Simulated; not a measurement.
**SiSn2 (model cell, started as cuprite): phonons and vibrational spectra**

How does SiSn2 (model cell, started as cuprite) vibrate, and is this structure a minimum?

Method: DFT PBEsol, scalar-relativistic, plane waves, PAW.

The structure was built from a prototype and need not be the compound's stable phase.

### 1. Starting point

It takes space group Pn-3m (No. 224, cubic). The conventional cell has a = 6.198 Å, b = 6.198 Å, c = 6.198 Å, α = 90.00°, β = 90.00°, γ = 90.00°. Nearest to Si lie 4 Sn at 2.68 Å. Sn has 2 Si at 2.68 Å nearest. Farther neighbours are not listed.

### 2. Relaxation

The cell and atoms are relaxed, since residual forces and stress would shift the frequencies.

input.yaml reads:

```yaml
crystal:
  lattice:
    - [6.19843, 0.0, 0.0]
    - [0.0, 6.19843, 0.0]
    - [0.0, 0.0, 6.19843]
  atoms:
    - { symbol: Si, position: [0.0, 0.0, 0.0] }
    - { symbol: Si, position: [0.5, 0.5, 0.5] }
    - { symbol: Sn, position: [0.25, 0.25, 0.25] }
    - { symbol: Sn, position: [0.75, 0.75, 0.25] }
    - { symbol: Sn, position: [0.75, 0.25, 0.75] }
    - { symbol: Sn, position: [0.25, 0.75, 0.75] }
kpoints:
  mp_grid: { grid: [6, 6, 6] }
hamiltonian:
  xc: pbesol
scf:
  occupations: { method: gaussian, width: 0.1 }
output:
  forces: true
  stress: true
  eigenvalues: true
  write_density: true
  write_potential: true
  elf: true
  volumetric_format: npy
relax:
  adjacent_minimum: "off"
  f_tol: 0.005
  max_steps: 80
  cell: { stress_tol: 0.05 }
```

Run with:

```bash
> dft run input.yaml --threads 8 --pin off --max-ram 14336MiB --backend cpu --events-out ev --progress --plain --runs-dir out
```

Numbers of over 12 decimals in the logs are rounded to 6 here.

The program printed:

```text
Engine: dft, aarch64-unknown-linux-gnu
Pseudopotentials: kind: paw
Pseudopotential: Si, paw, valence charge 4, recommended cutoff 420 eV (normal), Si.paw
Pseudopotential: Sn, paw, valence charge 14, recommended cutoff 420 eV (normal), Sn.paw
Functional definition: PBEsol
  exchange = pbesol_x
  correlation = pbesol_c
Crystal: 6 atoms, lattice volume = 238.147 Å³
Basis set: ecut = 420 eV, 4697 PW (Γ), exchange–correlation on 90×90×90 points (8 copies of the dense FFT grid, shifted against one another)
Bands: 39, of which v1, the nominal top of the filled ones, is band 32 counted from 1 (31 counted from 0)
Symmetry: 48 space group operations
Space group: Pn-3m (ITA 224), of the structure as read, at distance tolerance 6.2e-5 Å
k-points: 20 of 216
Non-local potential: Si, projectors of the file, l = 0: 2, l = 1: 2, l = 2: 2
Non-local potential: Sn, projectors of the file, l = 0: 2, l = 1: 2, l = 2: 2, l = 3: 2
PAW form: soft (Blöchl's): semilocal exchange-correlation on the pseudo side does not see the compensation charge
PAW frozen core: Si, regenerated for the run's functional, and the local potential with it (the file was generated under x = pbe(κ = 0.804, μ = 0.219515), c = pbe(β = 0.066725))
PAW frozen core: Sn, regenerated for the run's functional, and the local potential with it (the file was generated under x = pbe(κ = 0.804, μ = 0.219515), c = pbe(β = 0.066725))
PAW one-centre angular grid: Si, 110 points (default); XC on 64 Gauss nodes
PAW one-centre angular grid: Sn, 590 points (default); XC on 64 Gauss nodes
Initial density: superposition of atomic densities (neutral atoms: chi_scale 0, normalization atom), corrected by the library's trained network
Initial wavefunctions: pseudopotential atomic-orbital guess
Functional: x = pbesol(κ = 0.804, μ = 0.123457), c = pbesol(β = 0.046)
SCF iter   1: F=—  HF=-25036.445670 eV  |F-HF|=—  |Δ(HF+E_count)|=         —  Δρ=3.23e-3  dr2=6.69e-2  ethr=1.77e-3  ⟨swp⟩=9.0  Hψ=3493  notcnv=0
preconditioner: auto → Kerker (q_TF=auto, 2.192 Å⁻¹)  [metal: Δε(μ)=0.028 eV  Ē_g=5.652 eV  σ=0.100 eV  W_gap=0.16  n_scr=32 (ndim 8)  ℏωp=11.8 eV  f_vac=0.005  D(μ)=5.46/eV (n_scr^D=32)]
SCF iter   2: F=—  HF=-25036.433926 eV  |F-HF|=—  |Δ(HF+E_count)|=   1.17e-2  Δρ=1.95e-3  dr2=2.13e-2  ethr=1.04e-4  ⟨swp⟩=1.9  Hψ=1002  notcnv=0
SCF iter   3: F=—  HF=-25036.431637 eV  |F-HF|=—  |Δ(HF+E_count)|=   2.29e-3  Δρ=7.51e-4  dr2=1.58e-3  ethr=3.33e-5  ⟨swp⟩=3.0  Hψ=1446  notcnv=0
SCF iter   4: F=—  HF=-25036.431339 eV  |F-HF|=—  |Δ(HF+E_count)|=   2.98e-4  Δρ=3.12e-4  dr2=4.66e-4  ethr=2.46e-6  ⟨swp⟩=2.0  Hψ=1218  notcnv=0
SCF iter   5: F=—  HF=-25036.431470 eV  |F-HF|=—  |Δ(HF+E_count)|=   1.30e-4  Δρ=1.34e-4  dr2=5.47e-5  ethr=7.27e-7  ⟨swp⟩=3.0  Hψ=1438  notcnv=0
SCF iter   6: F=—  HF=-25036.431425 eV  |F-HF|=—  |Δ(HF+E_count)|=   4.41e-5  Δρ=2.77e-5  dr2=2.12e-6  ethr=8.55e-8  ⟨swp⟩=2.0  Hψ=1385  notcnv=0
SCF iter   7: F=-25036.431425 eV  HF=-25036.431425 eV  |F-HF|=1.72e-8  |Δ(HF+E_count)|=   7.71e-7  Δρ=4.35e-6  dr2=4.23e-8  ethr=1.56e-10  ⟨swp⟩=14.6  Hψ=6539  notcnv=0
SCF 1 converged in 7 iterations: F = -25036.431425 eV  dr2 = 4.23e-8
  greatest PAW one-centre occupation: 0.992 electrons in one spin orbital (limit 2), on the Sn atom at site 2 (counted from 0), in its partial waves of l = 2
relax step   1: F+E_penalty+E_count = -25036.43142458 eV  Δ(F+E_penalty+E_count) = +0.000e0 eV  max|allowed force component| = 9.252e-18 eV/Å  Δτ_max = 0.0000 Å  P = -4.409 GPa  Ω = 238.147 Å³  (7 SCF iters, dr2 threshold 1.00e-7 eV, accepted)
Crystal: 6 atoms, lattice volume = 205.315 Å³
Basis set: ecut = 420 eV, 3959 PW (Γ), exchange–correlation on 90×90×90 points (8 copies of the dense FFT grid, shifted against one another)
Initial density: handed on by an earlier stage of this run
Initial wavefunctions: those handed on with the density
iter 1 solved again at ethr=7.93e-5 eV; its pass at ethr=3.10e-3 eV (dr2=5.08e-2 eV) is discarded
SCF iter   1: F=—  HF=-25037.163603 eV  |F-HF|=—  |Δ(HF+E_count)|=         —  Δρ=4.43e-3  dr2=5.44e-2  ethr=7.93e-5  ⟨swp⟩=1.7  Hψ=4500  notcnv=0
preconditioner: auto → Kerker (q_TF=auto, 2.247 Å⁻¹)  [metal: Δε(μ)=0.090 eV  Ē_g=6.187 eV  σ=0.100 eV  W_gap=0.42  n_scr=32 (ndim 8)  ℏωp=12.7 eV  f_vac=0.000  D(μ)=3.41/eV (n_scr^D=18)]
SCF iter   2: F=—  HF=-25037.153142 eV  |F-HF|=—  |Δ(HF+E_count)|=   1.05e-2  Δρ=2.74e-3  dr2=1.94e-2  ethr=7.93e-5  ⟨swp⟩=1.1  Hψ=781  notcnv=0
SCF iter   3: F=—  HF=-25037.148738 eV  |F-HF|=—  |Δ(HF+E_count)|=   4.40e-3  Δρ=3.67e-4  dr2=3.77e-4  ethr=3.03e-5  ⟨swp⟩=2.0  Hψ=979  notcnv=0
SCF iter   4: F=—  HF=-25037.148698 eV  |F-HF|=—  |Δ(HF+E_count)|=   3.98e-5  Δρ=1.44e-4  dr2=9.34e-5  ethr=5.89e-7  ⟨swp⟩=2.9  Hψ=1475  notcnv=0
SCF iter   5: F=—  HF=-25037.148697 eV  |F-HF|=—  |Δ(HF+E_count)|=   9.27e-7  Δρ=4.83e-5  dr2=1.04e-5  ethr=1.46e-7  ⟨swp⟩=2.0  Hψ=1013  notcnv=0
SCF iter   6: F=—  HF=-25037.148700 eV  |F-HF|=—  |Δ(HF+E_count)|=   2.23e-6  Δρ=1.35e-5  dr2=6.21e-7  ethr=1.63e-8  ⟨swp⟩=2.0  Hψ=998  notcnv=0
SCF iter   7: F=-25037.148700 eV  HF=-25037.148700 eV  |F-HF|=2.06e-9  |Δ(HF+E_count)|=   1.72e-7  Δρ=2.89e-6  dr2=2.67e-8  ethr=9.37e-10  ⟨swp⟩=12.2  Hψ=6199  notcnv=0
SCF 2 converged in 7 iterations: F = -25037.148700 eV  dr2 = 2.67e-8
relax step   2: F+E_penalty+E_count = -25037.14869976 eV  Δ(F+E_penalty+E_count) = -7.173e-1 eV  max|allowed force component| = 4.587e-17 eV/Å  Δτ_max = 0.0000 Å  P = -2.042 GPa  Ω = 205.315 Å³  energy of the carried Pulay correction = +3.775e-3 eV  (7 SCF iters, dr2 threshold 6.00e-7 eV, accepted)
Crystal: 6 atoms, lattice volume = 183.566 Å³
Basis set: ecut = 420 eV, 3695 PW (Γ), exchange–correlation on 90×90×90 points (8 copies of the dense FFT grid, shifted against one another)
iter 1 solved again at ethr=8.26e-5 eV; its pass at ethr=3.10e-3 eV (dr2=5.28e-2 eV) is discarded
SCF iter   1: F=—  HF=-25037.215784 eV  |F-HF|=—  |Δ(HF+E_count)|=         —  Δρ=4.40e-3  dr2=5.74e-2  ethr=8.26e-5  ⟨swp⟩=1.9  Hψ=4354  notcnv=0
preconditioner: auto → Kerker (q_TF=auto, 2.289 Å⁻¹)  [metal: Δε(μ)=0.056 eV  Ē_g=17.045 eV  σ=0.100 eV  W_gap=0.29  n_scr=32 (ndim 8)  ℏωp=21.9 eV  f_vac=0.000  D(μ)=4.66/eV (n_scr^D=26)]
SCF iter   2: F=—  HF=-25037.203595 eV  |F-HF|=—  |Δ(HF+E_count)|=   1.22e-2  Δρ=2.68e-3  dr2=2.09e-2  ethr=8.26e-5  ⟨swp⟩=1.1  Hψ=781  notcnv=0
SCF iter   3: F=—  HF=-25037.197954 eV  |F-HF|=—  |Δ(HF+E_count)|=   5.64e-3  Δρ=3.54e-4  dr2=3.09e-4  ethr=3.26e-5  ⟨swp⟩=2.0  Hψ=991  notcnv=0
SCF iter   4: F=—  HF=-25037.197920 eV  |F-HF|=—  |Δ(HF+E_count)|=   3.41e-5  Δρ=1.40e-4  dr2=7.65e-5  ethr=4.82e-7  ⟨swp⟩=2.0  Hψ=994  notcnv=0
SCF iter   5: F=—  HF=-25037.197912 eV  |F-HF|=—  |Δ(HF+E_count)|=   7.72e-6  Δρ=4.14e-5  dr2=5.75e-6  ethr=1.20e-7  ⟨swp⟩=2.2  Hψ=1116  notcnv=0
SCF iter   6: F=-25037.197913 eV  HF=-25037.197913 eV  |F-HF|=1.51e-8  |Δ(HF+E_count)|=   4.79e-7  Δρ=1.15e-5  dr2=3.37e-7  ethr=9.37e-10  ⟨swp⟩=14.4  Hψ=6459  notcnv=0
SCF 3 converged in 6 iterations: F = -25037.197913 eV  dr2 = 3.37e-7
  greatest PAW one-centre occupation: 0.992 electrons in one spin orbital (limit 2), on the Sn atom at site 5 (counted from 0), in its partial waves of l = 2
relax step   3: F+E_penalty+E_count = -25037.19791275 eV  Δ(F+E_penalty+E_count) = -4.921e-2 eV  max|allowed force component| = 4.125e-17 eV/Å  Δτ_max = 0.0000 Å  P = +1.782 GPa  Ω = 183.566 Å³  energy of the carried Pulay correction = +6.600e-3 eV  (6 SCF iters, dr2 threshold 6.00e-7 eV, accepted)
[...]
relax step   4: F+E_penalty+E_count = -25037.24031478 eV  Δ(F+E_penalty+E_count) = -4.240e-2 eV  max|allowed force component| = 3.624e-17 eV/Å  Δτ_max = 0.0000 Å  P = -0.211 GPa  Ω = 193.097 Å³  energy of the carried Pulay correction = +5.327e-3 eV  (6 SCF iters, dr2 threshold 6.00e-7 eV, accepted)
[...]
relax step   5: F+E_penalty+E_count = -25037.24122685 eV  Δ(F+E_penalty+E_count) = -9.121e-4 eV  max|allowed force component| = 1.735e-17 eV/Å  Δτ_max = 0.0000 Å  P = -0.008 GPa  Ω = 191.984 Å³  energy of the carried Pulay correction = +5.473e-3 eV  (5 SCF iters, dr2 threshold 1.11e-7 eV, accepted)
Basis set: ecut = 420 eV, 3743 PW (Γ), exchange–correlation on 80×80×80 points (8 copies of the dense FFT grid, shifted against one another)
Initial wavefunctions: pseudopotential atomic-orbital guess (no wavefunctions were taken with the density)
iter 1 solved again at ethr=3.88e-7 eV; its pass at ethr=3.10e-3 eV (dr2=2.49e-4 eV) is discarded
SCF iter   1: F=—  HF=-25037.237098 eV  |F-HF|=—  |Δ(HF+E_count)|=         —  Δρ=1.30e-4  dr2=4.77e-6  ethr=3.88e-7  ⟨swp⟩=3.9  Hψ=5749  notcnv=0
preconditioner: auto → Kerker (q_TF=auto, 2.272 Å⁻¹)  [metal: Δε(μ)=0.009 eV  Ē_g=6.414 eV  σ=0.100 eV  W_gap=0.05  n_scr=32 (ndim 8)  ℏωp=13.1 eV  f_vac=0.000  D(μ)=4.68/eV (n_scr^D=26)]
SCF iter   2: F=—  HF=-25037.237121 eV  |F-HF|=—  |Δ(HF+E_count)|=   2.37e-5  Δρ=6.60e-5  dr2=1.25e-6  ethr=7.46e-9  ⟨swp⟩=2.0  Hψ=1380  notcnv=0
SCF iter   3: F=—  HF=-25037.237124 eV  |F-HF|=—  |Δ(HF+E_count)|=   2.35e-6  Δρ=1.29e-5  dr2=9.02e-8  ethr=1.96e-9  ⟨swp⟩=3.0  Hψ=1440  notcnv=0
SCF iter   4: F=—  HF=-25037.237124 eV  |F-HF|=—  |Δ(HF+E_count)|=   6.11e-8  Δρ=9.44e-7  dr2=1.16e-9  ethr=1.41e-10  ⟨swp⟩=2.0  Hψ=1020  notcnv=0
SCF iter   5: F=—  HF=-25037.237124 eV  |F-HF|=—  |Δ(HF+E_count)|=  5.24e-10  Δρ=1.96e-7  dr2=1.02e-10  ethr=1.82e-12  ⟨swp⟩=2.4  Hψ=1401  notcnv=0
SCF iter   6: F=-25037.237124 eV  HF=-25037.237124 eV  |F-HF|=7.28e-12  |Δ(HF+E_count)|=  2.18e-11  Δρ=5.52e-8  dr2=1.08e-11  ethr=1.00e-12  ⟨swp⟩=8.2  Hψ=3801  notcnv=0
SCF 6 converged in 6 iterations: F = -25037.237124 eV  dr2 = 1.08e-11
relax step   6: F+E_penalty+E_count = -25037.23712385 eV  Δ(F+E_penalty+E_count) = +4.103e-3 eV  max|allowed force component| = 1.446e-17 eV/Å  Δτ_max = 0.0000 Å  P = -0.019 GPa  Ω = 191.984 Å³  stress off target by 1.88e-2 GPa  SCF on the basis re-selected at this cell (its energy is not comparable with the rows above)  (6 SCF iters)
basis re-selected at this cell: Δ(F+E_penalty+E_count) = +4.103e-3 eV, ΔP = -0.010 GPa vs the last step (what re-selecting the basis moved, of the pressure what is left beyond the Pulay correction that the steps carried, after the strain that the cell walked since its last selection, with what the two solves' SCF thresholds leave and, on support functions, any second-order correction that the steps lacked; it is no measure of the basis error at this ecutwfc). The dense FFT grid was sized anew with the basis: this SCF ran on 40×40×40 points, the steps before it on 45×45×45, so part of this shift can come from that change (see relax.cell in the input reference). [rest of the remark cut]
SCF converged after 6 iterations
Free energy (F): -25037.237124 eV
Harris-Foulkes:  -25037.237124 eV  (|F-HF|=7.28e-12)
Internal energy: -25037.213727 eV  (E = F + TS)
E sigma→0 (E₀):  -25037.225426 eV
Entropy (-TS):   -0.023397 eV (-3.899 meV/atom)
Fermi energy:    6.428307 eV
--- Per-component energies (eV) ---
  E_band       = -562.887462
  E_kinetic    = 823.120863
  E_local      = -4696.129771  (includes V_loc(G=0)·N_el)
  E_nonlocal   = -69.299858
  E_hartree    = 2638.043611
  E_xc         = -1622.276375
  E_vxc        = -475.612638  (∫ρ·V_xc dr)
  E_paw        = -17256.165961  (= ΣΔE_a)
  E_vpaw       = -1421.053289  (= ΣTr[D̂ρ^β])
  E_aug_tail   = 0.000013  (compensation charges beyond the density's cutoff)
  E_ewald      = -4855.708729
  E_core_change = 1.202480  (= ΣΔE_core)
  E_smearing   = -0.023397  (= −TS)
  E_closure    = 0.000000  (closes the sum)
  Σ components = -25037.237124   (vs F -25037.237124, Δ=0.00e0)
--- Forces (eV/Å), atoms counted from 1 ---
  atom   1  Si    -0.00000000    -0.00000000     0.00000000
  atom   2  Si     0.00000000     0.00000000    -0.00000000
  atom   3  Sn    -0.00000000    -0.00000000     0.00000000
  atom   4  Sn     0.00000000    -0.00000000    -0.00000000
  atom   5  Sn    -0.00000000    -0.00000000    -0.00000000
  atom   6  Sn    -0.00000000    -0.00000000     0.00000000
  max |Σ_I F_I| component: 2.31e-18 eV/Å
--- Stress (GPa, compression-positive) ---
       -0.018779      -0.000000       0.000000
       -0.000000      -0.018779      -0.000000
        0.000000      -0.000000      -0.018779
  P = ⅓ Tr σ = -0.0188 GPa (-0.188 kbar)
--- Band table (eV; the first three rows and the last of 20) ---
  k-point 0: bands = [... 28 lower, 4.1279, 4.1279, 4.1283, 7.5247, 7.5247, 7.5247, 7.8602, 7.8602, ... 3 higher]
  k-point 1: bands = [... 28 lower, 4.2566, 4.4362, 5.0082, 6.9685, 6.9685, 6.9981, 7.9203, 8.2282, ... 3 higher]
  k-point 2: bands = [... 28 lower, 4.6388, 5.2379, 6.0843, 6.1571, 6.7098, 6.7098, 7.5063, 7.6418, ... 3 higher]
  k-point 19: bands = [... 28 lower, 5.8627, 6.0896, 6.0896, 6.0896, 8.3686, 8.3686, 8.4629, 8.4629, ... 3 higher]
--- Relaxed structure (5 steps of the walk, 5 accepted, 1 SCFs on fresh bases) ---
  F+E_penalty+E_count = -25037.23712385 eV   max|allowed force component| = 1.446e-17 eV/Å   (the final SCF, on the basis selected at the relaxed cell)
  cell:  # Å, volume = 191.9837 Å³
    - [5.768835, 0, 0]
    - [0, 5.768835, 0]
    - [0, 0, 5.768835]
  atoms:
    - { symbol: Si, position: [0, 0, 0] }
    - { symbol: Si, position: [0.5, 0.500000, 0.5] }
    - { symbol: Sn, position: [0.25, 0.250000, 0.25] }
    - { symbol: Sn, position: [0.75, 0.75, 0.25] }
    - { symbol: Sn, position: [0.75, 0.250000, 0.75] }
    - { symbol: Sn, position: [0.25, 0.75, 0.75] }
```

It took 12 s on 8 threads of Arm Neoverse V2, shared host; peak memory 0.87 GiB; 87 s of CPU time.

Step by step:

```
step  energy less that of the first step (eV)  largest force component (eV/Å)  pressure (GPa)  volume (Å³)
   1                                   0.0000                          0.0000           -4.41       238.15
   2                                  -0.7173                          0.0000           -2.04       205.32
   3                                  -0.7665                          0.0000            1.78       183.57
   4                                  -0.8089                          0.0000           -0.21       193.10
   5                                  -0.8098                          0.0000           -0.01       191.98
  6*                                  -0.8057                          0.0000           -0.02       191.98
```

Relaxation steps marked * repeat the geometry before them on a plane-wave basis chosen anew for their cell, so energy and pressure can jump there.

The run keeps the 48 symmetry operations that it works with, so distortions that break them were not tested.

```
conventional cell, symmetrised  before  after   change
                         a (Å)   6.198  5.769   -6.9 %
                         b (Å)   6.198  5.769   -6.9 %
                         c (Å)   6.198  5.769   -6.9 %
              volume (Å³/atom)   39.69  32.00  -19.4 %
```

Final coordinates:

```xyz
6
Lattice="5.7688 0.0000 0.0000 0.0000 5.7688 0.0000 0.0000 0.0000 5.7688" Properties=species:S:1:pos:R:3 pbc="T T T"
Si    0.0000    0.0000    0.0000
Si    2.8844    2.8844    2.8844
Sn    1.4422    1.4422    1.4422
Sn    4.3266    4.3266    1.4422
Sn    4.3266    1.4422    4.3266
Sn    1.4422    4.3266    4.3266
```

This step gave:

```
pressure          : -0.01878 GPa
volume per atom   : 32.00 Å³
gap on the k-mesh : 0 eV
```

Electrostatic potential energy in the ac plane at fractional y = 0.250, with atoms of Sn within 0.2 Å of it. With pseudopotentials it is smooth inside the atoms' cores, unlike the true potential.

Ten even steps from '_' (-11 eV) to '@' (30 eV), each cell a mean:
```
============++++====--::::----==
======++++++++++==--..______::--
====++++++++++====..__==**::__--
====++++++++++==--__..@@@@**__::
==++++++++++++==--..__%%@@==__::
==++++++++++======::____..__..--
==++++++==========--::..__..--==
++====================----======
====--::::----==============++++
==--..______::--======++++++++++
==..__==**::__--====++++++++++==
--__::@@@@**__::====++++++++++==
--....##@@==__::==++++++++++++==
==::__..::__..--==++++++++++====
==--::..__..--====++++++========
======----======++==============
```
Columns run along a (5.8 Å; values clipped at the 3rd and 97th percentile), rows up along c (5.8 Å). Atoms in or near the plane, at fractional coordinates: Sn at (0.25, 0.25), Sn at (0.75, 0.75).

Valence density in the ac plane at fractional y = 0.250, with atoms of Sn within 0.2 Å of it. It is the smooth field of the valence electrons, not physical close to the nuclei.

Values in e/Å³, 16 rows by 16 columns, each cell a mean:
```
 0  0  0  0  0  0  0  0  0  0  0  0  0  0  0  0
 0  0  0  0  0  0  0  0  0  0  0  1  1  1  0  0
 0  0  0  0  0  0  0  0  0  0  1  5  6  3  1  0
 0  0  0  0  0  0  0  0  0  1  3 10 13  6  1  0
 0  0  0  0  0  0  0  0  0  0  2  8 10  5  1  0
 0  0  0  0  0  0  0  0  0  0  1  2  3  1  0  0
 0  0  0  0  0  0  0  0  0  0  0  0  1  0  0  0
 0  0  0  0  0  0  0  0  0  0  0  0  0  0  0  0
 0  0  0  0  0  0  0  0  0  0  0  0  0  0  0  0
 0  0  0  1  1  1  0  0  0  0  0  0  0  0  0  0
 0  0  2  5  6  3  1  0  0  0  0  0  0  0  0  0
 0  1  3 10 14  6  1  0  0  0  0  0  0  0  0  0
 0  1  2  7 10  5  1  0  0  0  0  0  0  0  0  0
 0  0  1  2  3  2  0  0  0  0  0  0  0  0  0  0
 0  0  0  1  1  0  0  0  0  0  0  0  0  0  0  0
 0  0  0  0  0  0  0  0  0  0  0  0  0  0  0  0
```
Columns run along a (5.8 Å), rows up along c (5.8 Å). Atoms in or near the plane, at fractional coordinates: Sn at (0.25, 0.25), Sn at (0.75, 0.75).

ELF in the ac plane at fractional y = 0.250, with atoms of Sn within 0.2 Å of it. It is the smooth field of the valence electrons, not physical close to the nuclei.

Values, 16 rows by 16 columns, each cell a mean:
```
0.40 0.34 0.31 0.29 0.27 0.25 0.21 0.21 0.28 0.37 0.37 0.35 0.36 0.40 0.47 0.47
0.40 0.27 0.18 0.14 0.12 0.11 0.13 0.22 0.35 0.37 0.33 0.30 0.28 0.32 0.39 0.47
0.39 0.23 0.12 0.07 0.06 0.07 0.12 0.25 0.37 0.34 0.28 0.11 0.07 0.18 0.32 0.40
0.37 0.20 0.09 0.05 0.04 0.06 0.12 0.28 0.38 0.33 0.20 0.02 0.00 0.07 0.28 0.36
0.35 0.19 0.08 0.05 0.05 0.07 0.14 0.29 0.40 0.35 0.23 0.04 0.02 0.11 0.30 0.35
0.32 0.17 0.10 0.08 0.09 0.12 0.18 0.31 0.44 0.41 0.33 0.23 0.20 0.28 0.33 0.37
0.26 0.18 0.17 0.19 0.21 0.23 0.27 0.34 0.44 0.48 0.41 0.35 0.33 0.34 0.37 0.37
0.23 0.26 0.32 0.35 0.36 0.38 0.40 0.40 0.41 0.44 0.44 0.40 0.38 0.37 0.35 0.28
0.28 0.37 0.37 0.35 0.36 0.40 0.47 0.47 0.40 0.34 0.31 0.29 0.28 0.25 0.22 0.21
0.36 0.36 0.33 0.31 0.29 0.33 0.40 0.47 0.40 0.27 0.18 0.14 0.12 0.12 0.13 0.21
0.38 0.34 0.28 0.12 0.06 0.17 0.33 0.40 0.38 0.23 0.12 0.07 0.06 0.07 0.11 0.25
0.38 0.33 0.19 0.02 0.00 0.06 0.29 0.36 0.36 0.21 0.09 0.05 0.04 0.06 0.12 0.27
0.41 0.35 0.23 0.05 0.02 0.12 0.31 0.35 0.35 0.19 0.08 0.05 0.05 0.07 0.14 0.29
0.45 0.40 0.32 0.23 0.19 0.28 0.33 0.37 0.32 0.17 0.10 0.08 0.09 0.12 0.18 0.31
0.45 0.48 0.40 0.35 0.33 0.34 0.36 0.37 0.26 0.18 0.17 0.19 0.20 0.23 0.27 0.34
0.42 0.45 0.45 0.41 0.38 0.38 0.36 0.28 0.23 0.26 0.32 0.35 0.37 0.39 0.40 0.40
```
Columns run along a (5.8 Å), rows up along c (5.8 Å). Atoms in or near the plane, at fractional coordinates: Sn at (0.25, 0.25), Sn at (0.75, 0.75).

In this step the volume went from 39.69 to 32.00 Å³/atom.

[end of part 1 of 3]

[Logs are printed without paths, hosts, clocks, repeated set-up lines and the standing remarks that a program may print on its own settings, such as how far it seeks lower states.]

[Hosts, paths, dates, database ids (printed as entryN), source tags and the programs' standing remarks are cut or masked in the printed files.]
